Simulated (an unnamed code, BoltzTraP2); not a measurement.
**YRhN2 (invented, alpha-NaFeO2 type): deformation potentials from strained cells**

What does a small strain do to the gap and valleys of YRhN2 (invented, alpha-NaFeO2 type)? The cell was relaxed beforehand at this level; its volume lies 1.1 % under that of the starting entry.

Calculated with the unnamed code; DFT PBEsol, scalar-relativistic, plane waves, PAW.

**1. The starting structure**

It takes space group R-3m (No. 166, trigonal). Conventional cell: a = 3.327 Å, b = 3.327 Å, c = 14.013 Å, α = 90.00°, β = 90.00°, γ = 120.00°. Nearest to Y lie 6 N at 2.35 Å. Nearest to Rh lie 6 N at 2.16 Å. N has 3 Rh at 2.16 Å and 3 Y at 2.35 Å nearest. Farther neighbours and most contacts between anions are not listed.

**2. Tighter thresholds**

The runs that follow take small differences, which need a base closer to rest than an ordinary relaxation gives.

input.yaml reads:

```yaml
crystal:
  lattice:
    - [1.66338544, 0.9603558813, 4.6710328872]
    - [-1.66338544, 0.9603558813, 4.6710328872]
    - [0.0, -1.9207122133, 4.6710327945]
  atoms:
    - { symbol: "Y", position: [1.0, 0.0, 0.0] }
    - { symbol: Rh, position: [0.5, 0.5, 0.5] }
    - { symbol: "N", position: [0.2366302716, 0.2366302716, 0.2366302716] }
    - { symbol: "N", position: [0.7633697284, 0.7633697284, 0.7633697284] }
kpoints:
  mp_grid: { grid: [9, 9, 9] }
hamiltonian:
  xc: pbesol
scf:
  occupations: { method: fixed }
output:
  forces: true
  stress: true
  eigenvalues: true
relax:
  adjacent_minimum: "off"
  f_tol: 0.001
  max_steps: 60
  cell: { stress_tol: 0.01 }
```

The run is started by

```console
> dft run input.yaml --threads 2 --pin off --max-ram 5120MiB --backend cpu --events-out ev --progress --plain --runs-dir out
```

Numbers of over 12 decimals in the logs are rounded to 6 here.

Output:

```text
[...]
cell:  # Å, volume = 44.7711 Å³
    - [1.663482, 0.960412, 4.670583]
    - [-1.663482, 0.960412, 4.670583]
    - [0, -1.920824, 4.670583]
  atoms:
    - { symbol: Y, position: [1.0, -5.551115123125783e-17, 0.0] }
    - { symbol: Rh, position: [0.500000, 0.500000, 0.5] }
    - { symbol: N, position: [0.236623, 0.236623, 0.236623] }
    - { symbol: N, position: [0.763377, 0.763377, 0.763377] }
[key lines of the parts left out:]
SCF converged after 6 iterations
Free energy (F): -10894.075885 eV
Fermi energy:    16.761873 eV
P = ⅓ Tr σ = -0.0032 GPa (-0.032 kbar)
```

Run time: 7.8 s. Hardware: 2 threads of Intel Xeon Platinum 8375C at 2.90GHz (Ice Lake), shared host; peak memory 0.46 GiB; 15 s of CPU time.

Little changed from the start: no atom moved by 0.005 Å and no cell edge by 0.1 %.

This step gave:

- free energy: -10894.0759 eV
- pressure: -0.003226 GPa
- energy per atom: -2723.5190 eV
- volume per atom: 11.19 Å³
- VBM k: 0.2222, 0.2222, 0.4444
- CBM k: 0, 0, 0
- gap on the ground-state mesh: 1.252 eV
- direct gap on the ground-state mesh: 1.312 eV

**3. Curvature at the band edges**

Central differences along 13 directions give the curvature at each extremum. Two step lengths are used, which the caption names.

input.yaml reads:

```yaml
crystal:
  lattice:
    - [1.6634818314, 0.9604115329, 4.670583364]
    - [-1.6634818314, 0.9604115329, 4.670583364]
    - [0.0, -1.9208235165, 4.6705832713]
  atoms:
    - { symbol: "Y", position: [1.0, 0.0, 0.0] }
    - { symbol: Rh, position: [0.5, 0.5, 0.5] }
    - { symbol: "N", position: [0.2366227319, 0.2366227319, 0.2366227319] }
    - { symbol: "N", position: [0.7633772681, 0.7633772681, 0.7633772681] }
kpoints:
  mp_grid: { grid: [9, 9, 9] }
hamiltonian:
  xc: pbesol
scf:
  occupations: { method: gaussian, width: 0.01 }
  n_extra_bands: 10
output:
  eigenvalues: true
  eigenstates:
    kpoints:
      - [0.204624078, 0.204624078, -0.523588315]
      - [0.206742089, 0.202506067, -0.523588315]
      - [0.205846912, 0.205846912, -0.526033984]
      - [0.210570849, 0.210570849, -0.517641544]
      - [0.206986412, 0.203991092, -0.525317664]
      - [0.205257064, 0.202261744, -0.521858966]
      - [0.21032674, 0.207331421, -0.519383313]
      - [0.201916735, 0.198921416, -0.527793318]
      [... 257 more points cut here ...]
checkpoint:
  read: start.run
  write: ck
  compress: false
  write_wavefunctions: false
  write_every: 100000
```

Output:

```text
Warning: checkpoint.read: basis.xc_grid differs: saved 2, current 1 (points along each axis for each point of the dense box; where the key is left out runs that use forces, runs that use the stress, dielectric runs by a finite field, finite-displacement phonons, runs of phonons.displacement_patterns under a GGA or a meta-GGA, phonons by method: dfpt, dielectric runs by the response, runs on support functions, runs on [...]
[...]
--- Band table (eV; the first three rows and the last of 85) ---
  k-point 0: bands = [... 15 lower, 15.4209, 15.4209, 16.0950, 16.2047, 18.0141, 18.0141, 21.1741, 21.5798, ... 6 higher]
  k-point 1: bands = [... 15 lower, 14.8182, 15.6790, 15.8444, 16.4122, 18.1702, 18.5680, 20.8483, 21.2944, ... 6 higher]
  k-point 2: bands = [... 15 lower, 14.2130, 15.7100, 15.8656, 16.5626, 18.5143, 18.6106, 20.2611, 21.5156, ... 6 higher]
  k-point 84: bands = [... 15 lower, 14.1468, 14.5436, 14.9413, 16.3776, 19.0284, 19.3445, 19.6935, 20.8602, ... 6 higher]
[key lines of the parts left out:]
SCF converged after 6 iterations
Free energy (F): -10894.075879 eV
Fermi energy:    17.388031 eV
```

Run time: 6.2 s. Hardware: 2 threads; peak memory 0.47 GiB.

This step gave:

| Property | Result |
| --- | --- |
| gap | 1.165 eV |
| least direct gap at the extrema | 1.285 eV |

Principal masses from central differences at 0.008 and 0.03 1/Å; none where several bands meet, where no mass tensor could be fitted or where the gap at the point is too small for a parabola. Band extrema:

| band | point | k1 | k2 | k3 | valleys in the zone | degeneracy | E - E_VBM (eV) | direct gap there (eV) | m1 (m_e) | m2 (m_e) | m3 (m_e) | DOS mass of one valley (m_e) | conductivity mass (m_e) | non-parabolicity (1/eV) |
| --- | --- | --- | --- | --- | --- | --- | --- | --- | --- | --- | --- | --- | --- | --- |
| conduction | (0.2,0.2,0.48) | 0.2046 | 0.2046 | 0.4764 | 6 | 1 | 1.165 | 1.285 | 0.282 | 0.469 | 0.857 | 0.484 | 0.439 | - |
| conduction | (0.22,0.24,0.49) | 0.2155 | 0.2374 | 0.4931 | 12 | 1 | 1.177 | 1.301 | 0.286 | 0.494 | 9.8 | 1.11 | 0.533 | - |
| conduction | (0.29,0.37,0.58) | 0.289 | 0.3724 | -0.4238 | 12 | 1 | 1.2 | 1.482 | 0.255 | 0.338 | 18.1 | 1.16 | 0.432 | - |
| valence | (0.22,0.22,0.44) | 0.225 | 0.225 | 0.4375 | 6 | 1 | 0 | 1.317 | 0.301 | 0.522 | 1.5 | 0.618 | 0.508 | - |
| valence | Γ-S_0 0.62 | 0 | 0.2148 | -0.2148 | 6 | 1 | -0.1893 | 1.991 | 0.314 | 1.88 | 6.37 | 1.56 | 0.775 | - |

The refined gap is 1.165 eV, 87 meV under the value on the ground-state mesh, which misses an extremum.

**4. Strained cell: uniform, +0.5 %**

Uniform scaling of the cell gives the volume potentials and the stiffness against it.

The cell differs from the one that the last finished run ended in (a 5.050 → 5.075 Å, b 5.050 → 5.075 Å, c 5.050 → 5.075 Å).

input.yaml reads:

```yaml
crystal:
  lattice:
    - [1.6717992406, 0.9652135906, 4.6939362808]
    - [-1.6717992406, 0.9652135906, 4.6939362808]
    - [0.0, -1.9304276341, 4.6939361877]
  atoms:
    - { symbol: "Y", position: [1.0, 0.0, 0.0] }
    - { symbol: Rh, position: [0.5, 0.5, 0.5] }
    - { symbol: "N", position: [0.2366227319, 0.2366227319, 0.2366227319] }
    - { symbol: "N", position: [0.7633772681, 0.7633772681, 0.7633772681] }
kpoints:
  mp_grid: { grid: [9, 9, 9] }
hamiltonian:
  xc: pbesol
scf:
  occupations: { method: gaussian, width: 0.01 }
  n_extra_bands: 7
output:
  forces: true
  stress: true
  eigenvalues: true
  eigenstates:
    kpoints:
      - [-0.204624078, -0.204624078, -0.476411685]
      - [-0.204624078, -0.476411685, -0.204624078]
      - [-0.476411685, -0.204624078, -0.204624078]
      - [-0.21554559, -0.237365486, -0.493097692]
      - [-0.21554559, -0.493097692, -0.237365486]
      - [-0.237365486, -0.21554559, -0.493097692]
      - [-0.493097692, -0.21554559, -0.237365486]
      - [-0.237365486, -0.493097692, -0.21554559]
      - [-0.493097692, -0.237365486, -0.21554559]
      - [-0.288998519, -0.37236402, 0.423761031]
      - [-0.288998519, 0.423761031, -0.37236402]
      - [-0.37236402, -0.288998519, 0.423761031]
      - [0.423761031, -0.288998519, -0.37236402]
      - [-0.37236402, 0.423761031, -0.288998519]
      - [0.423761031, -0.37236402, -0.288998519]
      - [-0.225012072, -0.225012072, -0.437457123]
      - [-0.225012072, -0.437457123, -0.225012072]
      - [-0.437457123, -0.225012072, -0.225012072]
  write_potential: true
  volumetric_format: npy
relax:
  adjacent_minimum: "off"
  f_tol: 0.002
  max_steps: 30
```

Output:

```text
[...]
--- Relaxed structure (2 steps of the walk, 2 accepted, 0 SCFs on fresh bases) ---
  F+E_penalty+E_count = -10894.06822818 eV   max|allowed force component| = 2.033e-4 eV/Å
  atoms:
    - { symbol: Y, position: [1.0, 0.0, 0.0] }
    - { symbol: Rh, position: [0.500000, 0.500000, 0.500000] }
    - { symbol: N, position: [0.236633, 0.236633, 0.236633] }
    - { symbol: N, position: [0.763367, 0.763367, 0.763367] }
[key lines of the parts left out:]
SCF converged after 7 iterations
Free energy (F): -10894.068228 eV
Fermi energy:    17.071582 eV
P = ⅓ Tr σ = -3.5887 GPa (-35.887 kbar)
```

Elapsed: 5 s, on 2 threads; peak memory 0.46 GiB; 9.5 s of CPU time.

Hardly anything moved in the relaxation; the energy changed by under 0.2 meV an atom.

From the run's Fermi level; bands 1 to 19 are filled. Levels at the listed points:

| k1 | k2 | k3 | band 17 (eV) | band 18 (eV) | band 19 (eV) | band 20 (eV) | band 21 (eV) | band 22 (eV) |
| --- | --- | --- | --- | --- | --- | --- | --- | --- |
| -0.2046 | -0.2046 | -0.4764 | -1.686 | -1.48 | -0.7331 | 0.5045 | 0.765 | 3.305 |
| -0.2046 | -0.4764 | -0.2046 | -1.686 | -1.48 | -0.7331 | 0.5045 | 0.765 | 3.305 |
| -0.4764 | -0.2046 | -0.2046 | -1.686 | -1.48 | -0.7331 | 0.5045 | 0.765 | 3.305 |
| -0.2155 | -0.2374 | -0.4931 | -1.74 | -1.476 | -0.7368 | 0.5163 | 0.7533 | 3.347 |
| -0.2155 | -0.4931 | -0.2374 | -1.74 | -1.476 | -0.7368 | 0.5163 | 0.7533 | 3.347 |
| -0.2374 | -0.2155 | -0.4931 | -1.74 | -1.476 | -0.7368 | 0.5163 | 0.7533 | 3.347 |
| -0.4931 | -0.2155 | -0.2374 | -1.74 | -1.476 | -0.7368 | 0.5163 | 0.7533 | 3.347 |
| -0.2374 | -0.4931 | -0.2155 | -1.74 | -1.476 | -0.7368 | 0.5163 | 0.7533 | 3.347 |
| -0.4931 | -0.2374 | -0.2155 | -1.74 | -1.476 | -0.7368 | 0.5163 | 0.7533 | 3.347 |
| -0.289 | -0.3724 | 0.4238 | -2.124 | -1.622 | -0.8914 | 0.5443 | 1.24 | 3.258 |
| -0.289 | 0.4238 | -0.3724 | -2.124 | -1.622 | -0.8914 | 0.5443 | 1.24 | 3.258 |
| -0.3724 | -0.289 | 0.4238 | -2.124 | -1.622 | -0.8914 | 0.5443 | 1.24 | 3.258 |
| 0.4238 | -0.289 | -0.3724 | -2.124 | -1.622 | -0.8914 | 0.5443 | 1.24 | 3.258 |
| -0.3724 | 0.4238 | -0.289 | -2.124 | -1.622 | -0.8914 | 0.5443 | 1.24 | 3.258 |
| 0.4238 | -0.3724 | -0.289 | -2.124 | -1.622 | -0.8914 | 0.5443 | 1.24 | 3.258 |
| -0.225 | -0.225 | -0.4375 | -1.865 | -1.472 | -0.6145 | 0.6824 | 0.72 | 3.314 |
| -0.225 | -0.4375 | -0.225 | -1.865 | -1.472 | -0.6145 | 0.6824 | 0.72 | 3.314 |
| -0.4375 | -0.225 | -0.225 | -1.865 | -1.472 | -0.6145 | 0.6824 | 0.72 | 3.314 |

The pressure is -3.59 GPa.

**5. Strained cell: uniform, -0.5 %**

The same strain reversed: the difference of the two runs gives the linear term.

The cell differs from the one that the last finished run ended in (a 5.075 → 5.025 Å, b 5.075 → 5.025 Å, c 5.075 → 5.025 Å).

Edit input.yaml of step 4 so:

```diff
@@ -2,5 +2,5 @@
   lattice:
-    - [1.6717992406, 0.9652135906, 4.6939362808]
-    - [-1.6717992406, 0.9652135906, 4.6939362808]
-    - [0.0, -1.9304276341, 4.6939361877]
+    - [1.6551644222, 0.9556094752, 4.6472304472]
+    - [-1.6551644222, 0.9556094752, 4.6472304472]
+    - [0.0, -1.911219399, 4.647230355]
   atoms:
```

Output:

```text
[...]
Crystal: 4 atoms, lattice volume = 44.103 Å³
Basis set: ecut = 420 eV, 879 PW (Γ), FFT grids on a1−a2, a2, −a2+a3, exchange–correlation on 48×72×48 points (8 copies of the dense FFT grid, shifted against one another)
Bands: 26, of which v1, the nominal top of the filled ones, is band 19 counted from 1 (18 counted from 0)
Symmetry: 12 space group operations
[...]
--- Relaxed structure (1 steps of the walk, 1 accepted, 0 SCFs on fresh bases) ---
  F+E_penalty+E_count = -10894.06800671 eV   max|allowed force component| = 1.026e-3 eV/Å
  atoms:
    - { symbol: Y, position: [1.0, 5.551115123125783e-17, 0.0] }
    - { symbol: Rh, position: [0.5, 0.5, 0.500000] }
    - { symbol: N, position: [0.236623, 0.236623, 0.236623] }
    - { symbol: N, position: [0.763377, 0.763377, 0.763377] }
[key lines of the parts left out:]
SCF converged after 6 iterations
Free energy (F): -10894.068007 eV
Fermi energy:    17.709778 eV
P = ⅓ Tr σ = 3.8535 GPa (38.535 kbar)
```

Run time: 2.8 s. Hardware: 2 threads; peak memory 0.46 GiB; 5.2 s of CPU time.

Hardly anything moved in the relaxation; the energy changed by under 0.2 meV an atom.

From the run's Fermi level; bands 1 to 19 are filled. Levels at the listed points:

| k1 | k2 | k3 | band 17 (eV) | band 18 (eV) | band 19 (eV) | band 20 (eV) | band 21 (eV) | band 22 (eV) |
| --- | --- | --- | --- | --- | --- | --- | --- | --- |
| -0.2046 | -0.2046 | -0.4764 | -1.736 | -1.528 | -0.7522 | 0.5812 | 0.7932 | 3.373 |
| -0.2046 | -0.4764 | -0.2046 | -1.736 | -1.528 | -0.7522 | 0.5812 | 0.7932 | 3.373 |
| -0.4764 | -0.2046 | -0.2046 | -1.736 | -1.528 | -0.7522 | 0.5812 | 0.7932 | 3.373 |
| -0.2155 | -0.2374 | -0.4931 | -1.792 | -1.524 | -0.7564 | 0.593 | 0.7812 | 3.412 |
| -0.2155 | -0.4931 | -0.2374 | -1.792 | -1.524 | -0.7564 | 0.593 | 0.7812 | 3.412 |
| -0.2374 | -0.2155 | -0.4931 | -1.792 | -1.524 | -0.7564 | 0.593 | 0.7812 | 3.412 |
| -0.4931 | -0.2155 | -0.2374 | -1.792 | -1.524 | -0.7564 | 0.593 | 0.7812 | 3.412 |
| -0.2374 | -0.4931 | -0.2155 | -1.792 | -1.524 | -0.7564 | 0.593 | 0.7812 | 3.412 |
| -0.4931 | -0.2374 | -0.2155 | -1.792 | -1.524 | -0.7564 | 0.593 | 0.7812 | 3.412 |
| -0.289 | -0.3724 | 0.4238 | -2.188 | -1.678 | -0.9167 | 0.6111 | 1.295 | 3.296 |
| -0.289 | 0.4238 | -0.3724 | -2.188 | -1.678 | -0.9167 | 0.6111 | 1.295 | 3.296 |
| -0.3724 | -0.289 | 0.4238 | -2.188 | -1.678 | -0.9167 | 0.6111 | 1.295 | 3.296 |
| 0.4238 | -0.289 | -0.3724 | -2.188 | -1.678 | -0.9167 | 0.6111 | 1.295 | 3.296 |
| -0.3724 | 0.4238 | -0.289 | -2.188 | -1.678 | -0.9167 | 0.6111 | 1.295 | 3.296 |
| 0.4238 | -0.3724 | -0.289 | -2.188 | -1.678 | -0.9167 | 0.6111 | 1.295 | 3.296 |
| -0.225 | -0.225 | -0.4375 | -1.922 | -1.523 | -0.6311 | 0.7056 | 0.7937 | 3.347 |
| -0.225 | -0.4375 | -0.225 | -1.922 | -1.523 | -0.6311 | 0.7056 | 0.7937 | 3.347 |
| -0.4375 | -0.225 | -0.225 | -1.922 | -1.523 | -0.6311 | 0.7056 | 0.7937 | 3.347 |

The pressure is 3.85 GPa.

**6. Strained cell: along x, +0.5 %**

A stretch along x gives the potentials and stresses for that axis.

Edit input.yaml of step 5 so:

```diff
@@ -2,5 +2,5 @@
   lattice:
-    - [1.6551644222, 0.9556094752, 4.6472304472]
-    - [-1.6551644222, 0.9556094752, 4.6472304472]
-    - [0.0, -1.911219399, 4.647230355]
+    - [1.6717992406, 0.9604115329, 4.670583364]
+    - [-1.6717992406, 0.9604115329, 4.670583364]
+    - [0.0, -1.9208235165, 4.6705832713]
   atoms:
```

Output:

```text
[...]
Crystal: 4 atoms, lattice volume = 44.995 Å³
Basis set: ecut = 420 eV, 893 PW (Γ), FFT grids on a1−a2, a2, −a2+a3, exchange–correlation on 48×72×48 points (8 copies of the dense FFT grid, shifted against one another)
Bands: 26, of which v1, the nominal top of the filled ones, is band 19 counted from 1 (18 counted from 0)
Symmetry: 4 space group operations
[...]
--- Relaxed structure (2 steps of the walk, 2 accepted, 0 SCFs on fresh bases) ---
  F+E_penalty+E_count = -10894.07416318 eV   max|allowed force component| = 3.795e-4 eV/Å
  atoms:
    - { symbol: Y, position: [1.0, -5.551115123125783e-17, 0.0] }
    - { symbol: Rh, position: [0.500000, 0.500000, 0.5] }
    - { symbol: N, position: [0.236617, 0.236617, 0.236577] }
    - { symbol: N, position: [0.763383, 0.763383, 0.763423] }
[key lines of the parts left out:]
SCF converged after 6 iterations
Free energy (F): -10894.074163 eV
Fermi energy:    17.278419 eV
P = ⅓ Tr σ = -1.2878 GPa (-12.878 kbar)
```

The job ended after 11 s (2 threads; peak memory 0.53 GiB).

No atom moved by 0.005 Å in the relaxation.

From the run's Fermi level; bands 1 to 19 are filled. Levels at the listed points:

| k1 | k2 | k3 | band 17 (eV) | band 18 (eV) | band 19 (eV) | band 20 (eV) | band 21 (eV) | band 22 (eV) |
| --- | --- | --- | --- | --- | --- | --- | --- | --- |
| -0.2046 | -0.2046 | -0.4764 | -1.696 | -1.497 | -0.7312 | 0.5495 | 0.7662 | 3.358 |
| -0.2046 | -0.4764 | -0.2046 | -1.686 | -1.502 | -0.751 | 0.5147 | 0.7794 | 3.334 |
| -0.4764 | -0.2046 | -0.2046 | -1.686 | -1.502 | -0.751 | 0.5147 | 0.7794 | 3.334 |
| -0.2155 | -0.2374 | -0.4931 | -1.749 | -1.494 | -0.736 | 0.5613 | 0.7547 | 3.399 |
| -0.2155 | -0.4931 | -0.2374 | -1.74 | -1.5 | -0.7535 | 0.5222 | 0.7708 | 3.375 |
| -0.2374 | -0.2155 | -0.4931 | -1.749 | -1.494 | -0.736 | 0.5613 | 0.7547 | 3.399 |
| -0.4931 | -0.2155 | -0.2374 | -1.74 | -1.5 | -0.7535 | 0.5222 | 0.7708 | 3.375 |
| -0.2374 | -0.4931 | -0.2155 | -1.744 | -1.495 | -0.7558 | 0.5318 | 0.7647 | 3.375 |
| -0.4931 | -0.2374 | -0.2155 | -1.744 | -1.495 | -0.7558 | 0.5318 | 0.7647 | 3.375 |
| -0.289 | -0.3724 | 0.4238 | -2.129 | -1.646 | -0.8984 | 0.5785 | 1.257 | 3.287 |
| -0.289 | 0.4238 | -0.3724 | -2.136 | -1.637 | -0.9139 | 0.5387 | 1.269 | 3.266 |
| -0.3724 | -0.289 | 0.4238 | -2.129 | -1.646 | -0.8984 | 0.5785 | 1.257 | 3.287 |
| 0.4238 | -0.289 | -0.3724 | -2.136 | -1.637 | -0.9139 | 0.5387 | 1.269 | 3.266 |
| -0.3724 | 0.4238 | -0.289 | -2.129 | -1.655 | -0.9047 | 0.5734 | 1.251 | 3.276 |
| 0.4238 | -0.3724 | -0.289 | -2.129 | -1.655 | -0.9047 | 0.5734 | 1.251 | 3.276 |
| -0.225 | -0.225 | -0.4375 | -1.874 | -1.492 | -0.6103 | 0.6822 | 0.7634 | 3.343 |
| -0.225 | -0.4375 | -0.225 | -1.869 | -1.494 | -0.6306 | 0.6899 | 0.741 | 3.331 |
| -0.4375 | -0.225 | -0.225 | -1.869 | -1.494 | -0.6306 | 0.6899 | 0.741 | 3.331 |

(Continued in part 2 of 2.)

[Launcher and loader lines and one remark on files are left out of these logs.]

[Logs are printed without paths, hosts, clocks, repeated set-up lines and the standing remarks that a program may print on its own settings, such as how far it seeks lower states.]

[Hosts, paths, dates, database ids (printed as entryN), source tags and the programs' standing remarks are cut or masked in the printed files.]
